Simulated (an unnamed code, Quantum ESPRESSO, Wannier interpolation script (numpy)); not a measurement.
# 1 ML Cr on W(110), 1 substrate layers: anomalous Hall and Nernst conductivities from Wannier functions, part 2 of 2

Aim: the intrinsic anomalous Hall and Nernst conductivities of 1 ML Cr on W(110), 1 substrate layers, and how far they are converged.

unnamed code; PBE, plane waves, spinors with spin–orbit coupling; Wannier interpolation.

So far. Step 2 (Self-consistent run): The run ends ferromagnetic, in the typed pattern. Step 3 (The Wannier set): The run wrote the overlaps, projections and energies for the next step.

**4. Berry-phase sums**

Level of this step: Wannier interpolation of PBE plane-wave DFT on spinors with spin-orbit coupling, norm-conserving fully relativistic potentials; rigid bands, intrinsic parts; majority spin along the axis (Wannier interpolation script (numpy)).

The Berry curvature peaks sharply where spin–orbit coupling splits states near the Fermi energy, so the sum is repeated on finer meshes, and a temperature smooths the occupation step.

A script picks the subspace from the projections, lowers the spread by a short descent, and takes spin and orbital operators from the orthonormalised projections. Pairs of states closer than 0.02 eV are damped in the spin and orbital sums (the key broadening serves the optics alone). Meshes are rounded to multiples of the Wannier mesh, and the results are averaged over the point group, which imposes its zeros and equalities. The tops of the windows are set anew from the energies on the Wannier mesh. The key l_leaves_out drops the listed p shells from the orbital operator. The cell holds 16.1 Å along the normal, vacuum included. Logs give S/cm of that cell; tables and results give the sheet's conductance, and components with a current or field along the normal have no meaning. The axis is that of the majority spin, which the programs print as a positive magnetization.

berry.in reads:

```
seed = w
model = projections
fermi_energy = 1.96933
temperature = 300
threads = 2
electrons = 12
moments = -0.000 -0.000 -0.191  0.000 0.000 2.492
meshes = 45 45 1  100 100 1  150 150 1
reduce_mesh = true
outer_window = -5.33 39.85
frozen_window = -5.33 4.97
subspace_iterations = 15
spread_steps = 150
start = atomic
l_leaves_out = 2 5  # p shells of the metals
broadening = 0.1
plane = -0.5 -0.5 -0.0  1 0 0  0 1 0
plane_points = 61
node_window = 0.2
node_mesh = 14
tight_binding_limit = true
bands_file = bands.tsv
path = 0 0 0  0.5 -0.5 0  0.62500003 -0.37499997 0  0.37499997 0.37499997 0  0 0 0  0.5 0 0
check_window = 1.5
```

On the command line:

```
> python berry.py berry.in
```

Log:

```text
Wannier interpolation of Berry-phase quantities

 bands 173, functions 36, k-points 25 (5 5 1), neighbours 8
 states in the outer window: 133 to 156; frozen: 19 to 22
 subspace: Omega_I = 31.9169 A^2 after 15 iterations; least singular value of the projections 5.52e-02; spread descent 52 steps; share on the trial orbitals 0.9569
 total spread 44.2531 A^2
   n      centre (A)                     spread (A^2)
   1    0.0000    0.0000    7.7410     1.3553
   2    0.0000    0.0000    7.7423     1.3306
   3    0.0000    0.0000    5.7469     1.3791
   4    0.0000    0.0000    5.7464     1.3820
   5    0.0000    0.0000    6.4922     1.6969
   6    0.0000    0.0000    6.4910     1.6826
[...]
sums are averaged over 4 operations of the point group (2 with time reversal)
 Fermi level of the model for 12 electrons at 300 K: 1.9591 eV (-10 meV from the typed one)

 bands on the path within 1.5 eV of the Fermi level: miss against the run's own, r.m.s. 16.1 meV, largest 92 meV (1291 levels)
 model ready after 9 s

 anomalous Hall conductivity at the Fermi level (S/cm)
   mesh            T = 0: yz          zx          xy    |  T: yz          zx          xy       seconds   points summed
   45   45    1          0.0         0.0        -2.6  |         0.0         0.0        53.6       2.6      2025
  100  100    1          0.0         0.0       -57.6  |         0.0         0.0        54.9       3.5      2775
  150  150    1          0.0         0.0       -62.5  |         0.0         0.0        51.9       7.4      6025
 mesh 45 45 1: spin Hall z:xy x:yz y:zx    -286.0      17.1      14.9; orbital    1394.5    -336.3     559.8; Nernst   0.000   0.000   0.144
 mesh 100 100 1: spin Hall z:xy x:yz y:zx    -298.8      17.1      13.7; orbital    1397.7    -337.3     557.8; Nernst   0.000   0.000   0.223
 mesh 150 150 1: spin Hall z:xy x:yz y:zx    -300.9      17.2      13.4; orbital    1397.3    -337.3     559.7; Nernst   0.000   0.000   0.159
 without the off-diagonal position elements, mesh 100 100 1, at T:         0.0         0.0        55.4
 largest part removed by the averaging on the shifted mesh 45 45 1 (noise of model and mesh): ahc 1, shc 13, ohc 41

 at the Fermi level, T = 300 K: states below 12.000, density of states 3.361 /eV a cell
 anomalous Nernst conductivity yz zx xy (A/(m K)):     0.000     0.000     0.159
 plasma energies xx yy zz (eV):    2.947    2.696    0.000
 spin moment of the model (muB):    0.000    0.000    2.820
 orbital moment about the atoms (muB):   0.0000   0.0000  -0.0464
 spin Hall conductivity ((hbar/e) S/cm); rows current, columns field
   x         0.0        0.0        0.0
             0.0        0.0       17.2
             0.0       28.7        0.0
   y         0.0        0.0      -29.9
             0.0        0.0        0.0
            13.4        0.0        0.0
   z         0.0     -300.9        0.0
           309.4        0.0        0.0
             0.0        0.0        0.0
 orbital (atom-centred) Hall conductivity ((hbar/e) S/cm); rows current, columns field
   x         0.0        0.0        0.0
             0.0        0.0     -337.3
             0.0     -801.1        0.0
   y         0.0        0.0      219.3
             0.0        0.0        0.0
           559.7        0.0        0.0
   z         0.0     1397.3        0.0
         -1303.9        0.0        0.0
             0.0        0.0        0.0
 Berry curvature dipole D_ab:   0.0000  -0.0061   0.0000   0.0210   0.0000   0.0000   0.0000   0.0000   0.0000

[...]
curvature map on 61 x 61 points: largest |Omega| x y z (A^2)       31.3       35.5      309.6

 touching points of neighbouring bands within 0.2 eV: 0 found (1 s; the search isn't exhaustive)
    k (fractional)              lower band  E-EF (eV)  Chern number

 done after 28 s
```

The job ended after 29 s (2 threads of Arm Neoverse V2, shared host; peak memory 0.49 GiB).

The model follows the run's bands within 1.5 eV of the Fermi energy to 16 meV r.m.s. and 92 meV at worst, inside the 50 and 400 meV that were set as limits.

Wannier model against the run's bands. Electronic bands along the path, in eV, zero at the Fermi level of the self-consistent run; # counts the bands kept:

| point | #9 | #10 | #11 | #12 | #13 | #14 | #15 | #16 |
| --- | --- | --- | --- | --- | --- | --- | --- | --- |
| Γ | -1.03 | -0.93 | -0.81 | -0.25 | -0.13 | 0.37 | 0.43 | 0.50 |
| 0.47 of the way | -1.10 | -1.03 | -0.72 | -0.23 | -0.01 | 0.21 | 0.31 | 0.65 |
| Y | -0.79 | -0.16 | 0.74 | 0.88 | 1.41 | 1.93 | 1.97 | 2.01 |
| 0.47 of the way | -0.95 | -0.26 | 0.42 | 0.82 | 1.15 | 1.62 | 1.99 | 2.06 |
| C0 | -1.22 | -0.66 | 0.05 | 0.43 | 0.67 | 0.95 | 1.31 | 1.51 |
| 0.47 of the way | -0.70 | -0.52 | -0.14 | 0.23 | 0.69 | 0.80 | 1.91 | 2.36 |
| Σ0 | -1.22 | -0.66 | 0.05 | 0.43 | 0.67 | 0.95 | 1.31 | 1.51 |
| 0.53 of the way | -1.62 | -1.42 | -0.50 | -0.19 | -0.12 | -0.04 | 0.01 | 1.25 |
| Γ | -1.03 | -0.93 | -0.81 | -0.25 | -0.13 | 0.37 | 0.43 | 0.50 |
| 0.47 of the way | -1.43 | -1.29 | -0.37 | -0.31 | -0.14 | 0.01 | 0.24 | 0.90 |
| S | -0.71 | -0.50 | -0.14 | 0.19 | 0.73 | 0.80 | 1.97 | 2.42 |

The same for DFT:

| point | #9 | #10 | #11 | #12 | #13 | #14 | #15 | #16 |
| --- | --- | --- | --- | --- | --- | --- | --- | --- |
| Γ | -1.03 | -0.93 | -0.81 | -0.25 | -0.13 | 0.37 | 0.43 | 0.50 |
| Y | -0.77 | -0.17 | 0.75 | 0.87 | 1.39 | 1.93 | 1.98 | 2.01 |
| C0 | -1.22 | -0.65 | 0.04 | 0.41 | 0.67 | 0.95 | 1.32 | 1.50 |
| Σ0 | -1.22 | -0.65 | 0.04 | 0.41 | 0.67 | 0.95 | 1.32 | 1.50 |
| Γ | -1.03 | -0.93 | -0.81 | -0.25 | -0.13 | 0.37 | 0.43 | 0.50 |
| S | -0.71 | -0.51 | -0.16 | 0.19 | 0.68 | 0.71 | 1.93 | 2.42 |

On the meshes from coarse to fine the Hall conductance at 300 K reads 0.223, 0.228 and 0.216 e²/h. The last step changes it by about 6 %.

On the meshes from coarse to fine the spin Hall component z:xy at 300 K reads -1.191, -1.244 and -1.253 (hbar/e) e²/h. The last step changes it by under 1 %, so at the Fermi energy the sum has settled for this model.

T = 300 K, mesh [150, 150, 1]. Anomalous Hall conductivity, xy against shift of the Fermi energy, zero at the neutral filling:

| shift of the Fermi energy (eV) | anomalous Hall conductivity, xy (e²/h) |
| --- | --- |
| -1.50 | 1.2 |
| -1.35 | -0.394 |
| -1.20 | 1.06 |
| -1.05 | 0.231 |
| -0.95 | -0.026 |
| -0.80 | 0.069 |
| -0.65 | -1.25 |
| -0.50 | 0.244 |
| -0.35 | -0.244 |
| -0.20 | 0.812 |
| -0.05 | 0.452 |
| 0.00 | 0.216 |
| 0.05 | 0.264 |
| 0.20 | 0.528 |
| 0.35 | 0.602 |
| 0.50 | -0.541 |
| 0.65 | -1.15 |
| 0.80 | -0.329 |
| 0.95 | -0.724 |
| 1.05 | -0.093 |
| 1.20 | 0.785 |
| 1.35 | -0.509 |
| 1.50 | -0.731 |

T = 300 K, mesh [150, 150, 1]. The spin Hall conductivity, z:xy by shift of the Fermi energy, zero at the neutral filling:

| shift of the Fermi energy (eV) | spin Hall conductivity, z:xy ((hbar/e) e²/h) |
| --- | --- |
| -1.50 | -0.27 |
| -1.40 | -0.304 |
| -1.30 | -0.404 |
| -1.20 | -0.304 |
| -1.10 | -0.982 |
| -1.00 | -1.14 |
| -0.90 | -0.047 |
| -0.80 | 0.149 |
| -0.65 | 0.37 |
| -0.55 | 0.137 |
| -0.45 | -0.336 |
| -0.35 | -0.303 |
| -0.25 | -0.616 |
| -0.15 | -0.457 |
| -0.05 | -0.927 |
| 0.00 | -1.25 |
| 0.05 | -1.24 |
| 0.15 | -0.938 |
| 0.25 | -0.679 |
| 0.35 | -0.676 |
| 0.45 | -0.788 |
| 0.55 | -0.822 |
| 0.65 | -0.615 |
| 0.80 | -0.555 |
| 0.90 | -0.435 |
| 1.00 | -0.311 |
| 1.10 | -0.955 |
| 1.20 | -0.898 |
| 1.30 | -0.582 |
| 1.40 | -0.483 |
| 1.50 | -0.224 |

Sign(Ω) log10(1 + |Ω|/Å²), Ω along z of the filled states over k along [1.0, 0.0, 0.0] and k along [0.0, 1.0, 0.0].

Ten even steps from '_' (-1.46) to '@' (1.90), each cell a mean:
```
========++----====++======--------============----++++======
========++----==++****++==----------==========----==++======
========++..::++++**@@##====--::--------========::====++++==
++++++==----==++++**%%##++++==--::--==----====++--::--====++
::::::..--============++++++++========------++****==--::::::
======++++++==--::..--========++==----::::--==++++==========
==++++****++::..____--++====::::----==::--::::--============
==++##%%%%++--::--__..--======::::----++::::::--============
====++####**++======--========--::------==::::--==----======
====--==++++++================--::::::::----------::====----
--------====++++::============--::----::::--======::--==----
--------::======--::::--------==------====::==++====--------
==--------====------::::::::::--====--========++++++++======
======----==------==------::------====--======++**%%%%**++==
++====--------::::::++----::::======--..__--::--++%%@@%%**++
==========----::::--::------::::====++--____..::++****++++++
==========++++==--::::::::--==========--....--==++==++++====
::::::--==****++==--------======++++++==----======--..::::::
++====--::--++++======----::--==++**%%%%**++====----==++++++
==++++====::--======----====----==++%%@@**++++::..++========
======++==----==========--------====**##**++==----++========
======++++----============------==++==++++====----++========
```
Columns: k along [1.0, 0.0, 0.0] from -0.5 to 0.5; rows upwards: k along [0.0, 1.0, 0.0] from -0.5 to 0.5.

**5. A variant**

One choice of the model is changed to see whether the results hang on it: a long subspace iteration.

berry.in reads:

```
seed = w
model = projections
fermi_energy = 1.96933
temperature = 300
threads = 2
electrons = 12
moments = -0.000 -0.000 -0.191  0.000 0.000 2.492
meshes = 45 45 1  100 100 1
reduce_mesh = true
outer_window = -5.33 39.85
frozen_window = -5.33 4.97
spread_steps = 150
start = atomic
l_leaves_out = 2 5  # p shells of the metals
broadening = 0.1
subspace_iterations = 120
bands_file = bands.tsv
path = 0 0 0  0.5 -0.5 0  0.62500003 -0.37499997 0  0.37499997 0.37499997 0  0 0 0  0.5 0 0
check_window = 1.5
```

On the command line:

```
> python berry.py berry.in
```

Log:

```text
Wannier interpolation of Berry-phase quantities

 bands 173, functions 36, k-points 25 (5 5 1), neighbours 8
 states in the outer window: 133 to 156; frozen: 19 to 22
 subspace: Omega_I = 31.4436 A^2 after 120 iterations; least singular value of the projections 5.31e-02; spread descent 150 steps; share on the trial orbitals 0.9413
 total spread 38.1696 A^2
   n      centre (A)                     spread (A^2)
   1   -0.1360    0.4846    7.5279     1.2650
   2    0.1027   -0.5256    7.4808     1.2468
   3   -0.1132    0.5382    6.2480     1.3492
   4    0.1194   -0.5188    6.2256     1.3552
   5    0.6202    0.0027    7.4827     1.2053
   6   -0.4836    0.0045    6.4846     1.3029
[...]
sums are averaged over 4 operations of the point group (2 with time reversal)
 Fermi level of the model for 12 electrons at 300 K: 1.9585 eV (-11 meV from the typed one)

 bands on the path within 1.5 eV of the Fermi level: miss against the run's own, r.m.s. 12.8 meV, largest 67 meV (1290 levels)
 model ready after 35 s

 anomalous Hall conductivity at the Fermi level (S/cm)
   mesh            T = 0: yz          zx          xy    |  T: yz          zx          xy       seconds   points summed
   45   45    1          0.0         0.0        94.5  |         0.0         0.0        66.4       2.6      2025
  100  100    1          0.0         0.0       -77.7  |         0.0         0.0        32.0       3.6      2775
 mesh 45 45 1: spin Hall z:xy x:yz y:zx    -277.1      17.1      15.1; orbital    1337.1    -317.2     534.7; Nernst   0.000   0.000   0.592
 mesh 100 100 1: spin Hall z:xy x:yz y:zx    -286.9      17.3      12.2; orbital    1339.9    -317.4     527.2; Nernst   0.000   0.000   0.371
 largest part removed by the averaging on the shifted mesh 45 45 1 (noise of model and mesh): ahc 1, shc 16, ohc 12

 at the Fermi level, T = 300 K: states below 11.999, density of states 3.432 /eV a cell
 anomalous Nernst conductivity yz zx xy (A/(m K)):     0.000     0.000     0.371
 plasma energies xx yy zz (eV):    2.925    2.662    0.000
 spin moment of the model (muB):    0.000    0.000    2.820
 orbital moment about the atoms (muB):   0.0000   0.0000  -0.0460
 spin Hall conductivity ((hbar/e) S/cm); rows current, columns field
   x         0.0        0.0        0.0
             0.0        0.0       17.3
             0.0       28.4        0.0
   y         0.0        0.0      -29.9
             0.0        0.0        0.0
            12.2        0.0        0.0
   z         0.0     -286.9        0.0
           320.4        0.0        0.0
             0.0        0.0        0.0
 orbital (atom-centred) Hall conductivity ((hbar/e) S/cm); rows current, columns field
   x         0.0        0.0        0.0
             0.0        0.0     -317.4
             0.0     -770.7        0.0
   y         0.0        0.0      223.8
             0.0        0.0        0.0
           527.2        0.0        0.0
   z         0.0     1339.9        0.0
         -1250.9        0.0        0.0
             0.0        0.0        0.0
 Berry curvature dipole D_ab:   0.0000  -0.0092   0.0000   0.0188   0.0000   0.0000   0.0000   0.0000   0.0000

[...]
done after 41 s
```

Elapsed: 41 s, on 2 threads; peak memory 0.49 GiB.

This step gave:

* gauge-invariant spread: 31.44 Å²
* miss along the path near the Fermi energy, r.m.s.: 0.01277 eV
* miss along the path near the Fermi energy, largest: 0.06654 eV
* total spread: 38.17 Å²

On the same mesh the Hall value goes from 0.228 to 0.133 e²/h, a change of 42 %, so this choice matters. The Nernst value goes from 0.36 to 0.60 nA/K.

**6. A changed input**

One choice of the model is changed to see whether the results hang on it: a narrow outer window.

berry.in: that of step 5 with these lines changed.

```diff
@@ -9,4 +9,4 @@
 reduce_mesh = true
-outer_window = -5.33 39.85
 frozen_window = -5.33 4.97
+subspace_iterations = 15
 spread_steps = 150
@@ -15,3 +15,3 @@
 broadening = 0.1
-subspace_iterations = 120
+outer_window = -5.33 14.03
 bands_file = bands.tsv
```

On the command line:

```
> python berry.py berry.in
```

Log:

```text
Wannier interpolation of Berry-phase quantities

 bands 173, functions 36, k-points 25 (5 5 1), neighbours 8
 states in the outer window: 36 to 42; frozen: 19 to 22
 subspace: Omega_I = 59.9957 A^2 after 15 iterations; least singular value of the projections 1.87e-05; spread descent 150 steps; share on the trial orbitals 0.9685
 total spread 138.1918 A^2
   n      centre (A)                     spread (A^2)
   1    0.0108   -0.0153    5.6587     6.8487
   2    0.0104   -0.3230    6.1216     5.2701
   3   -0.0046   -0.0256    4.7717     4.1508
   4    0.0147   -0.0374    5.9067     6.8031
   5    0.0483   -0.0196    7.8749     9.8586
   6    0.1723   -0.0880    6.4851     8.6977
[...]
sums are averaged over 4 operations of the point group (2 with time reversal)
 Fermi level of the model for 12 electrons at 300 K: 1.9742 eV (+5 meV from the typed one)

 bands on the path within 1.5 eV of the Fermi level: miss against the run's own, r.m.s. 71.6 meV, largest 387 meV (1286 levels)
 model ready after 9 s

 anomalous Hall conductivity at the Fermi level (S/cm)
   mesh            T = 0: yz          zx          xy    |  T: yz          zx          xy       seconds   points summed
   45   45    1          0.0         0.0      -606.9  |         0.0         0.0      -211.4       2.6      2025
  100  100    1          0.0         0.0      -115.4  |         0.0         0.0       -96.1       3.5      2775
 mesh 45 45 1: spin Hall z:xy x:yz y:zx    -329.0      -0.9      49.1; orbital    1124.6    -310.8     497.4; Nernst   0.000   0.000   0.152
 mesh 100 100 1: spin Hall z:xy x:yz y:zx    -380.3       2.0      64.6; orbital    1106.4    -311.3     557.6; Nernst   0.000   0.000   2.303
 largest part removed by the averaging on the shifted mesh 45 45 1 (noise of model and mesh): ahc 12, shc 375, ohc 173

 at the Fermi level, T = 300 K: states below 11.997, density of states 3.198 /eV a cell
 anomalous Nernst conductivity yz zx xy (A/(m K)):     0.000     0.000     2.303
 plasma energies xx yy zz (eV):    3.090    3.272    0.000
 spin moment of the model (muB):    0.000    0.000    2.817
 orbital moment about the atoms (muB):   0.0000   0.0000  -0.0412
 spin Hall conductivity ((hbar/e) S/cm); rows current, columns field
   x         0.0        0.0        0.0
             0.0        0.0        2.0
             0.0       29.1        0.0
   y         0.0        0.0      -29.4
             0.0        0.0        0.0
            64.6        0.0        0.0
   z         0.0     -380.3        0.0
           372.7        0.0        0.0
             0.0        0.0        0.0
 orbital (atom-centred) Hall conductivity ((hbar/e) S/cm); rows current, columns field
   x         0.0        0.0        0.0
             0.0        0.0     -311.3
             0.0     -687.5        0.0
   y         0.0        0.0      222.0
             0.0        0.0        0.0
           557.6        0.0        0.0
   z         0.0     1106.4        0.0
          -890.3        0.0        0.0
             0.0        0.0        0.0
 Berry curvature dipole D_ab:   0.0000  -0.0284   0.0000   0.0298   0.0000   0.0000   0.0000   0.0000   0.0000

[...]
done after 15 s
```

The job ended after 15 s (2 threads; peak memory 0.49 GiB).

This step gave:

```
gauge-invariant spread                             : 60.00 Å²
miss along the path near the Fermi energy, r.m.s.  : 0.07156 eV
miss along the path near the Fermi energy, largest : 0.3867 eV
total spread                                       : 138.2 Å²
```

The miss along the path goes from 16 to 72 meV r.m.s. That is beyond the limits, so its sums don't count.

**7. By hand**

The log gives 51.9 S/cm for a cell 16.13 Å high. A sheet's conductance is that value times the height: 51.9 S/cm × 16.13×10⁻⁸ cm = 0.837×10⁻⁵ S. One quantum is e²/h = 3.874×10⁻⁵ S, so the sheet carries 0.216 e²/h, whatever the vacuum.

**8. Summary of results**

```
state                                                     : ferromagnetic
anomalous Hall conductivity at 300 K, σ_xy                : 0.216 e²/h
anomalous Nernst conductivity at 300 K                    : 0.26 nA/K, in doubt
spin Hall conductivity z:xy (spin:current,field) at 300 K : -1.253 (hbar/e) e²/h
Wannier functions                                         : 36, miss along the path 16 meV r.m.s. near the Fermi energy
```

What this shows: At 300 K the intrinsic Hall conductivity of the sheet is 0.216 e²/h. The spin Hall conductivity z:xy is -1.25 (hbar/e) e²/h. Within ±1.0 eV this spin Hall component is largest in size, about -1.3, with the Fermi energy shifted by 0.00 eV, and it changes sign in that range; away from zero shift the mesh wasn't checked. In doubt: the Nernst value (not converged in the mesh). A shift of the Fermi energy by ±0.1 eV moves the largest component between 0.005 and 1.03 e²/h, so doping, disorder or another functional can change it much. The curvature is concentrated in small spots (up to 310 Å² on the map), which is why the sums need dense meshes. In the results only the spin Hall component with the spin along the moments is given; where spin–orbit splittings are small, it also hangs on the damping of close pairs (0.02 eV here). Only the intrinsic part is computed; wherever there are carriers, scattering adds side-jump and skew parts of either sign. The typed magnetic state was kept; it was not shown to be the lowest, and a real sample may order otherwise. The atoms were not relaxed.

[Logs and program files are shortened in this print: banners, set-up blocks, solver, clock and traceback lines can be left out without a mark of their own.]

[Logs are printed without paths, hosts, clocks, repeated set-up lines and the standing remarks that a program may print on its own settings, such as how far it seeks lower states.]

[Hosts, paths, dates, database ids (printed as entryN), source tags and the programs' standing remarks are cut or masked in the printed files.]

[Where a cell is said to come from a database of computed structures, the database is the Materials Project.]

[Lattice constants of own cells that a recipe calls measured were typed without a cited source.]

[This study's Quantum ESPRESSO runs used version 7.5.]
